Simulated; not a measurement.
# Simulated STM of Ni(110)-(3x1)-Te, hollow site, part 2 of 4

What would an STM show on Ni(110)-(3x1)-Te, hollow site at several biases?

Plane-wave DFT, PBE, built-in PAW (the session's first sound run).

So far, work function, upper face (eV): step 2 (relaxation) 4.41.

## 3. Images and spectra

This step: plane-wave DFT, PBE, built-in PAW; Tersoff-Hamann images.

In the Tersoff-Hamann model the current follows the density of the states between the Fermi level and the bias, at the tip's place. That density is a faint tail, so the mesh is dense, empty bands are added and converged tightly, and narrow windows give the spectrum.

Input file input.yaml:

```yaml
crystal:
  lattice:
    - [3.52, 0.0, 0.0]
    - [0.0, 7.4670476093, 0.0]
    - [0.0, 0.0, 23.5568211492]
  atoms:
    - { symbol: Ni, position: [0.0, 1.7e-09, 0.3608296699], spin: 0.7 }
    - { symbol: Ni, position: [0.0, 0.3333333317, 0.3608296699], spin: 0.7 }
    - { symbol: Ni, position: [0.0, 0.6666666667, 0.3608296699], spin: 0.7 }
    - { symbol: Ni, position: [0.5, 0.1666666667, 0.4136597155], spin: 0.7 }
    - { symbol: Ni, position: [0.5, 0.5000000017, 0.4136597155], spin: 0.7 }
    - { symbol: Ni, position: [0.5, 0.8333333317, 0.4136597155], spin: 0.7 }
    - { symbol: Ni, position: [0.0, -0.0009355587, 0.4653018359], spin: 0.7 }
    - { symbol: Ni, position: [0.0, 0.334268892, 0.4653018359], spin: 0.7 }
    - { symbol: Ni, position: [0.0, 0.6666666667, 0.465043064], spin: 0.7 }
    - { symbol: Ni, position: [0.5, 0.1666666667, 0.5174924145], spin: 0.7 }
    - { symbol: Ni, position: [0.5, 0.5012483969, 0.5208132441], spin: 0.7 }
    - { symbol: Ni, position: [0.5, 0.8320849365, 0.5208132441], spin: 0.7 }
    - { symbol: Ni, position: [0.0, -0.0056933469, 0.5714113029], spin: 0.7 }
    - { symbol: Ni, position: [0.0, 0.3390266802, 0.5714113029], spin: 0.7 }
    - { symbol: Ni, position: [0.0, 0.6666666667, 0.5674134641], spin: 0.7 }
    - { symbol: Te, position: [0.5, 0.1666666667, 0.6293482201] }
magnetization:
  spin_polarized: true
kpoints:
  mp_grid: { grid: [18, 8, 1] }
hamiltonian:
  xc: pbe
scf:
  occupations: { method: fermi_dirac, width: 0.05 }
  convergence: { dr2_threshold: 1.0e-09 }
  n_extra_bands: 31
efield:
  axis: 3
  dipole_correction: true
  ramp_position: 0.97
  ramp_width: 0.06
output:
  band_densities:
    - { e_range: [-0.2, 0] }
    - { e_range: [-0.7, 0] }
    - { e_range: [-1.5, 0] }
    - { e_range: [0, 0.2] }
    - { e_range: [0, 0.7] }
    - { e_range: [0, 1.5] }
    - { e_range: [-2.0, -1.8] }
    - { e_range: [-1.8, -1.6] }
    - { e_range: [-1.6, -1.4] }
    - { e_range: [-1.4, -1.2] }
    - { e_range: [-1.2, -1.0] }
    - { e_range: [-1.0, -0.8] }
    - { e_range: [-0.8, -0.6] }
    - { e_range: [-0.6, -0.4] }
    - { e_range: [-0.4, -0.2] }
    - { e_range: [0.2, 0.4] }
    - { e_range: [0.4, 0.6] }
    - { e_range: [0.6, 0.8] }
    - { e_range: [0.8, 1.0] }
    - { e_range: [1.0, 1.2] }
    - { e_range: [1.2, 1.4] }
    - { e_range: [1.4, 1.6] }
    - { e_range: [1.6, 1.8] }
    - { e_range: [1.8, 2.0] }
  band_residual_tolerance: 0.0001
  dos: { projected: true, e_range: [-5, 4] }
  write_potential: true
  write_density: true
  volumetric_format: npy
```

The run is started by

```console
$ dft run input.yaml --threads 8 --pin off --max-ram 12288MiB --backend cpu --events-out ev --progress --plain --runs-dir out
```

Numbers of over 12 decimals in the logs are rounded to 6 here.

The log of the run:

```text
Warning: the band count 174 (scf.n_extra_bands) hosts the net moment |M| = 10.5000 μB (N_el = 286) but caps the reachable moment at 2·n_bands − N_el = 62.0000 μB, below the 178 bands that the automatic rule leaves for it — a moment growing past the seed, or the majority channel's smearing tail, pins there with fewer empty majority states than that count leaves; raise or omit scf.n_extra_bands unless the cap is intended
[...]
Crystal: 16 atoms, lattice volume = 619.168 Å³
Basis set: ecut = 420 eV, 12065 PW (Γ)
Bands: 174, of which v1, the nominal top of the filled ones, is band 143 counted from 1 (142 counted from 0)
Symmetry: 4 space group operations
k-points: 50 of 144
[...]
Starting moments: Σ|m| = 10.5 μB on 15 of 16 sites
[...]
SCF iter   1: F=—  HF=-94554.970710 eV  |F-HF|=—  |Δ(HF+E_count)|=         —  Δρ=2.45e-2 (↑2.15e-2 ↓2.45e-2)  dr2=2.53e1  dr2_m=2.04e0  M=11.571 μB ∫|m|=12.170 μB  β_m=1.00  ethr=3.10e-3  p=0.000 e·Å  D=2.95e-6 V/Å  ΔV_dip=-0.00 eV  dr2_dipole=9.81e-1  V_vac-E_F(+/−)=6.88/6.88 eV  ⟨swp⟩=9.7  Hψ=87432  notcnv=0  defer=766
[...]
SCF iter  20: F=-94570.407982 eV  HF=-94570.407982 eV  |F-HF|=7.28e-10  |Δ(HF+E_count)|=  2.04e-10  Δρ=2.95e-7 (↑5.69e-8 ↓2.95e-7)  dr2=7.93e-10  dr2_m=1.08e-10  M=9.429 μB ∫|m|=10.717 μB  ethr=1.00e-12  p=0.010 e·Å  D=2.90e-3 V/Å  ΔV_dip=-0.07 eV  dr2_dipole=1.34e-11  V_vac-E_F(+/−)=4.40/4.47 eV  ⟨swp⟩=16.6  Hψ=73790  notcnv=0
SCF 1 converged in 20 iterations: F = -94570.407982 eV  dr2 = 7.93e-10
[...]
WARN: The input density's exchange-correlation potential varies sharply where the density is thin. Do not read a vacuum level from v_tot or v_xc, or from such a field of the output density. On a cell that repeats whose density bears no net charge and no dipole along the vacuum's axis use v_es (v_loc + v_h of the components); under efield.dipole_correction with no amplitude use v_es + v_field, which holds any external [...]
SCF converged after 20 iterations
Magnetization: 9.4293 μB (147.7146 up, 138.2854 down)
Absolute magnetization: 10.7270 μB (∫|ρ↑−ρ↓|, with the PAW one-centre terms)
[...]
Per-site moments (μB) at R_I (Å): [(0.824752, 1.015180), (0.824752, 1.015180), (0.771886, 1.012661), (0.663681, 1.008962), (0.715236, 1.019550), (0.715236, 1.019550), (0.718738, 1.015180), (0.718738, 1.015180), (0.725104, 0.994752), (0.603324, 1.008962), (0.575833, 0.995856), (0.575833, 0.995856), (0.335979, 1.009200), (0.335979, 1.009200), (0.782930, 0.994752), (0.0064677, 1.061074)]
Free energy (F): -94570.407982 eV
[...]
Internal energy: -94570.176979 eV  (E = F + TS)
E sigma→0 (E₀):  -94570.292481 eV
Entropy (-TS):   -0.231003 eV (-14.438 meV/atom)
Fermi energy:    2.266560 eV
Dipole field:    D = 0.002908 V/Å  (p = 0.009949 e·Å, saw-weighted, corrected)
Work function:   Φ+ = 4.4026 eV   Φ− = 4.4711 eV
[...]
--- Band table (eV; the first three rows and the last of 100) ---
  k-point 0 ↑: bands = [... 139 lower, 1.5855, 1.6139, 1.6395, 1.6583, 1.6856, 1.7191, 1.7269, 1.7302, ... 27 higher]
  k-point 1 ↑: bands = [... 139 lower, 1.5960, 1.6549, 1.6552, 1.6684, 1.7255, 1.7374, 1.7427, 1.7732, ... 27 higher]
  k-point 2 ↑: bands = [... 139 lower, 1.5958, 1.6334, 1.6603, 1.6625, 1.6959, 1.7440, 1.7797, 1.8408, ... 27 higher]
  k-point 49 ↓: bands = [... 139 lower, 2.3446, 2.4168, 2.4287, 2.4870, 2.5098, 2.6307, 2.6336, 2.7478, ... 27 higher]
--- Band densities, each state counted as filled ---
  window                                       electrons  max residual (eV)  cut levels
  e_range: [-0.2, 0]                 0.784722 + 5.041667             3.1e-6           0
  e_range: [-0.7, 0]                8.305556 + 15.715278             3.1e-6           0
  e_range: [-1.5, 0]               29.381944 + 32.270833             3.1e-6           0
  e_range: [0, 0.2]                  0.423611 + 5.187500             1.0e-5           0
  e_range: [0, 0.7]                 2.034722 + 10.090278             5.0e-5           0
  e_range: [0, 1.5]                 4.180556 + 12.701389             5.0e-5           0
  e_range: [-2, -1.8]                3.777778 + 3.770833             2.2e-6           0
  e_range: [-1.8, -1.6]              3.319444 + 3.993056             2.2e-6           0
  e_range: [-1.6, -1.4]              4.784722 + 5.076389             2.2e-6           0
  e_range: [-1.4, -1.2]              4.791667 + 3.680556             2.1e-6           0
  e_range: [-1.2, -1]                4.486111 + 3.791667             2.2e-6           0
  e_range: [-1, -0.8]                5.930556 + 4.263889             2.2e-6           0
  e_range: [-0.8, -0.6]              6.819444 + 4.027778             2.2e-6           0
  e_range: [-0.6, -0.4]              3.180556 + 4.562500             2.2e-6           0
  e_range: [-0.4, -0.2]              0.881944 + 4.055556             2.0e-6           0
  e_range: [0.2, 0.4]                0.770833 + 3.604167             1.0e-5           0
  e_range: [0.4, 0.6]                0.520833 + 0.861111             1.8e-5           0
  e_range: [0.6, 0.8]                0.562500 + 0.805556             5.0e-5           0
  e_range: [0.8, 1]                  0.569444 + 0.715278             4.9e-5           0
  e_range: [1, 1.2]                  0.444444 + 0.694444             4.7e-5           0
  e_range: [1.2, 1.4]                0.618056 + 0.597222             4.3e-5           0
  e_range: [1.4, 1.6]                0.569444 + 0.541667             2.4e-5           0
  e_range: [1.6, 1.8]                0.604167 + 0.638889             1.7e-5           0
  e_range: [1.8, 2]                  0.409722 + 0.576389             3.5e-5           0
```

Wall time 7.4 min (8 threads of Arm Neoverse V2, shared host); peak memory 8.5 GiB; 58 min of CPU time.

The column dr2 measures how far the density is from self-consistency, as an energy; F and HF (Harris–Foulkes) agree once it is small.

This step gave:

- energy at zero smearing: -94570.2925 eV
- total moment: 9.429 μB
- work function, upper face: 4.403 eV
- work function, lower face: 4.471 eV
- dipole along the normal: 0.009949 e·Å
- decay constant at -0.2 V: 1.226 Å⁻¹
- decay constant at -0.7 V: 1.222 Å⁻¹
- decay constant at -1.5 V: 1.254 Å⁻¹
- decay constant at +0.2 V: 1.158 Å⁻¹
- decay constant at +0.7 V: 1.113 Å⁻¹
- decay constant at +1.5 V: 1.034 Å⁻¹
- step between the vacuum levels: -0.06849 eV

Tip height over the top atom over a1 and a2. Constant current at the density 1.633e-06 e/Å^3, sample bias +0.2 V, tip polarisation 0.4 along the up spin.

Ten even steps from '0' (2.91 Å) to '9' (4.40 Å):
```
777777777777777777777777
666666666666666666666666
444555555555555555555544
333333344444444444333333
222222222222222222222222
111111111111111111111111
000000000000000000000000
000000000000000000000000
000000000000000000000000
000000000000000000000000
111111111111111111111111
222222333333333333322222
444444444444444444444444
555555555566666555555555
666666667777777776666666
777777777888888877777777
888888888888888888888888
888888999999999999988888
999999999999999999999999
999999999999999999999999
999999999999999999999999
999999999999999999999999
999999999999999999999999
888888889999999998888888
777888888888888888888877
```
Columns: a1 from 0 to 0.958; rows upwards: a2 from 0 to 0.96.

Tip height over the top atom over a1 and a2. Constant current at the density 9.064e-06 e/Å^3, sample bias +0.7 V, tip polarisation 0.4 along the up spin.

Ten even steps from '0' (3.12 Å) to '9' (4.35 Å):
```
777777777777777777777777
666666666666666666666666
555555555555555555555555
333344444444444444444333
222222222223332222222222
111111111111111111111111
000000000000000000000000
000000000000000000000000
000000000000000000000000
000000000000000000000000
111111112222222221111111
333333333333333333333333
444444444444444444444444
555555556666666665555555
666666677777777777666666
777777777888888877777777
888888888888888888888888
888889999999999999998888
999999999999999999999999
999999999999999999999999
999999999999999999999999
999999999999999999999999
999999999999999999999999
888888899999999999888888
888888888888888888888888
```
Columns: a1 from 0 to 0.958; rows upwards: a2 from 0 to 0.96.

Tip height over the top atom over a1 and a2. Constant current at the density 2.813e-05 e/Å^3, sample bias +1.5 V.

Values in Å, 12 rows by 16 columns, each cell a mean:
```
3.93 3.94 3.95 3.96 3.97 3.98 4.00 4.00 4.00 4.00 3.99 3.98 3.97 3.96 3.94 3.94
3.60 3.60 3.61 3.62 3.64 3.65 3.66 3.66 3.66 3.66 3.65 3.64 3.63 3.62 3.61 3.60
3.26 3.26 3.26 3.26 3.26 3.27 3.27 3.27 3.27 3.27 3.27 3.27 3.26 3.26 3.26 3.26
3.07 3.07 3.07 3.06 3.05 3.05 3.04 3.03 3.03 3.04 3.04 3.05 3.06 3.06 3.07 3.07
3.13 3.13 3.13 3.13 3.12 3.12 3.12 3.12 3.11 3.12 3.12 3.12 3.13 3.13 3.13 3.13
3.41 3.42 3.42 3.43 3.44 3.45 3.45 3.46 3.46 3.46 3.45 3.44 3.44 3.43 3.42 3.42
3.77 3.77 3.78 3.80 3.81 3.82 3.83 3.84 3.84 3.84 3.83 3.82 3.80 3.79 3.78 3.77
4.06 4.06 4.07 4.08 4.10 4.11 4.12 4.12 4.13 4.12 4.11 4.11 4.09 4.08 4.07 4.06
4.24 4.24 4.25 4.26 4.28 4.29 4.30 4.30 4.30 4.30 4.29 4.28 4.27 4.26 4.25 4.24
4.32 4.32 4.33 4.34 4.35 4.36 4.37 4.38 4.38 4.38 4.37 4.36 4.35 4.34 4.32 4.32
4.29 4.30 4.31 4.32 4.33 4.34 4.35 4.35 4.36 4.35 4.35 4.34 4.32 4.31 4.30 4.30
4.17 4.17 4.18 4.19 4.21 4.22 4.23 4.23 4.24 4.23 4.22 4.22 4.20 4.19 4.18 4.17
```
Columns: a1 from 0 to 0.958; rows upwards: a2 from 0 to 0.96.

Tip height over the top atom over a1 and a2. Constant current at the density 2.888e-05 e/Å^3, sample bias +1.5 V, tip polarisation 0.4 along the up spin.

Ten even steps from '_' (2.96 Å) to '@' (4.39 Å):
```
################################################
************************************************
++++++++++++++++++++++++++++++++++++++++++++++++
----------==============================--------
::::::::::::::::::::::::::::::::::::::::::::::::
................................................
________________________________________________
________________________________________________
________________________________________________
________________________________________________
................................................
::::------------------------------------------::
================================================
++++++++++++++++++++**********++++++++++++++++++
****************##################**************
##################%%%%%%%%%%%%%%################
%%%%%%%%%%%%%%%%%%%%%%%%%%%%%%%%%%%%%%%%%%%%%%%%
%%%%%%%%@@@@@@@@@@@@@@@@@@@@@@@@@@@@@@@@@@%%%%%%
@@@@@@@@@@@@@@@@@@@@@@@@@@@@@@@@@@@@@@@@@@@@@@@@
@@@@@@@@@@@@@@@@@@@@@@@@@@@@@@@@@@@@@@@@@@@@@@@@
@@@@@@@@@@@@@@@@@@@@@@@@@@@@@@@@@@@@@@@@@@@@@@@@
@@@@@@@@@@@@@@@@@@@@@@@@@@@@@@@@@@@@@@@@@@@@@@@@
@@@@@@@@@@@@@@@@@@@@@@@@@@@@@@@@@@@@@@@@@@@@@@@@
%%%%%%%%%%%%%%@@@@@@@@@@@@@@@@@@@@@@%%%%%%%%%%%%
%%%%%%%%%%%%%%%%%%%%%%%%%%%%%%%%%%%%%%%%%%%%%%%%
```
Columns: a1 from 0 to 0.958; rows upwards: a2 from 0 to 0.96.

Density over a1 and a2. Constant height 4 Å over the top atom, sample bias +1.5 V.

Ten even steps from '_' (0.50 × 1e-5 e/Å³) to '@' (6.68 × 1e-5 e/Å³):
```
--------==================================------
::::::::::::--------------------------::::::::::
............::::::::::::::::::::::::::..........
................................................
________________________________________________
________________________________________________
________________________________________________
________________________________________________
________________________________________________
________________________________________________
________________________________________________
________________________________________________
................................................
::::::::::::::::::::::::::::::::::::::::::::::::
------------------------------------------------
======================++++++====================
++++++++++++++**********************++++++++++++
**********##############################********
##########%%%%%%%%%%%%@@@@@@%%%%%%%%%%%%########
%%%%%%%%%%%%%%@@@@@@@@@@@@@@@@@@@@@@%%%%%%%%%%%%
%%%%%%%%%%%%@@@@@@@@@@@@@@@@@@@@@@@@@@%%%%%%%%%%
####%%%%%%%%%%@@@@@@@@@@@@@@@@@@@@@@%%%%%%%%%%##
##############%%%%%%%%%%%%%%%%%%%%%%############
****************##################**************
++++++++++++++++++++++++++++++++++++++++++++++++
```
Columns: a1 from 0 to 0.958; rows upwards: a2 from 0 to 0.96.

Table of local density of states 4 A over the top atom by energy, zero at the Fermi level; values in e/(Å³ eV):

| energy (eV) | mean over the cell | over Te (atom 16) | over Ni (atom 13) |
| --- | --- | --- | --- |
| -1.90 | 3.9e-6 | 9.2e-6 | 4.5e-6 |
| -1.70 | 3.1e-6 | 8.3e-6 | 3.3e-6 |
| -1.50 | 4.1e-6 | 1.1e-5 | 4.7e-6 |
| -1.30 | 4.0e-6 | 1.2e-5 | 4.5e-6 |
| -1.10 | 4.1e-6 | 1.1e-5 | 4.8e-6 |
| -0.90 | 4.9e-6 | 1.4e-5 | 5.3e-6 |
| -0.70 | 6.2e-6 | 1.9e-5 | 7.1e-6 |
| -0.50 | 7.4e-6 | 2.1e-5 | 8.4e-6 |
| -0.30 | 9.2e-6 | 2.6e-5 | 1.1e-5 |
| -0.10 | 5.4e-6 | 1.2e-5 | 6.9e-6 |
| 0.10 | 1.0e-5 | 2.9e-5 | 1.2e-5 |
| 0.30 | 1.8e-5 | 3.9e-5 | 2.2e-5 |
| 0.50 | 9.7e-6 | 2.2e-5 | 1.2e-5 |
| 0.70 | 2.2e-5 | 4.6e-5 | 2.9e-5 |
| 0.90 | 1.9e-5 | 4.1e-5 | 2.4e-5 |
| 1.10 | 1.4e-5 | 2.9e-5 | 1.8e-5 |
| 1.30 | 3.5e-5 | 9.3e-5 | 4.5e-5 |
| 1.50 | 3.3e-5 | 8.2e-5 | 4.2e-5 |
| 1.70 | 4.3e-5 | 1.0e-4 | 5.3e-5 |
| 1.90 | 2.5e-5 | 5.9e-5 | 2.9e-5 |

The spin polarisation of the vacuum states at 4 A by energy, zero at the Fermi level:

| energy (eV) | mean over the cell | over Te (atom 16) | over Ni (atom 13) |
| --- | --- | --- | --- |
| -1.90 | -0.0944 | 0.130 | -0.168 |
| -1.70 | 0.0704 | 0.00943 | 0.0668 |
| -1.50 | 0.0786 | 0.0522 | 0.100 |
| -1.30 | 0.141 | 0.174 | 0.118 |
| -1.10 | -0.167 | -0.156 | -0.136 |
| -0.90 | 0.0525 | 0.228 | -0.0276 |
| -0.70 | -0.132 | -0.177 | -0.143 |
| -0.50 | 0.267 | 0.284 | 0.243 |
| -0.30 | 0.431 | 0.437 | 0.458 |
| -0.10 | 0.0785 | 0.0274 | 0.0929 |
| 0.10 | -0.500 | -0.558 | -0.489 |
| 0.30 | 0.188 | 0.171 | 0.224 |
| 0.50 | 0.192 | 0.187 | 0.235 |
| 0.70 | -0.270 | -0.282 | -0.267 |
| 0.90 | -0.151 | -0.143 | -0.128 |
| 1.10 | -0.378 | -0.344 | -0.428 |
| 1.30 | 0.424 | 0.476 | 0.456 |
| 1.50 | 0.148 | 0.0781 | 0.131 |
| 1.70 | -0.301 | -0.401 | -0.380 |
| 1.90 | -0.256 | -0.200 | -0.246 |

States from -0.2 to 0 eV. Planar mean of the window's density against height over the top atom:

| height over the top atom (Å) | planar mean of the window's density (e/Å³) |
| --- | --- |
| 1.50 | 4.3e-4 |
| 1.75 | 2.4e-4 |
| 2.00 | 1.4e-4 |
| 2.25 | 7.5e-5 |
| 2.50 | 4.2e-5 |
| 2.75 | 2.3e-5 |
| 3.00 | 1.2e-5 |
| 3.25 | 6.8e-6 |
| 3.50 | 3.7e-6 |
| 3.75 | 2.0e-6 |
| 4.00 | 1.1e-6 |
| 4.25 | 5.9e-7 |
| 4.50 | 3.2e-7 |
| 4.75 | 1.7e-7 |
| 5.00 | 9.3e-8 |
| 5.25 | 5.1e-8 |
| 5.50 | 2.8e-8 |
| 5.75 | 1.5e-8 |
| 6.00 | 8.2e-9 |
| 6.25 | 4.5e-9 |
| 6.50 | 2.5e-9 |
| 6.75 | 1.3e-9 |
| 7.00 | 7.4e-10 |

Projected DOS per atom over height of the atomic layer and energy from the Fermi level. Layers: Ni3 Ni3 Ni3 Ni3 Ni3 Te from below.

Ten even steps from '0' (0.12 states/eV) to '9' (4.07 states/eV), each cell a mean:
```
000000
000000
000000
000000
000000
000000
000001
000001
111111
543331
533440
977880
855570
856570
654561
565551
454441
244332
134322
123212
012102
000001
```
Columns: height of the atomic layer (Å) from 8.5 to 14.8 (not evenly spaced); rows upwards: energy from the Fermi level (eV) from -4.97 to 3.92.

(Continued in part 3 of 4.)

[Logs are printed without paths, hosts, clocks, repeated set-up lines and the standing remarks that a program may print on its own settings, such as how far it seeks lower states.]

[Hosts, paths, dates, database ids (printed as entryN), source tags and the programs' standing remarks are cut or masked in the printed files.]
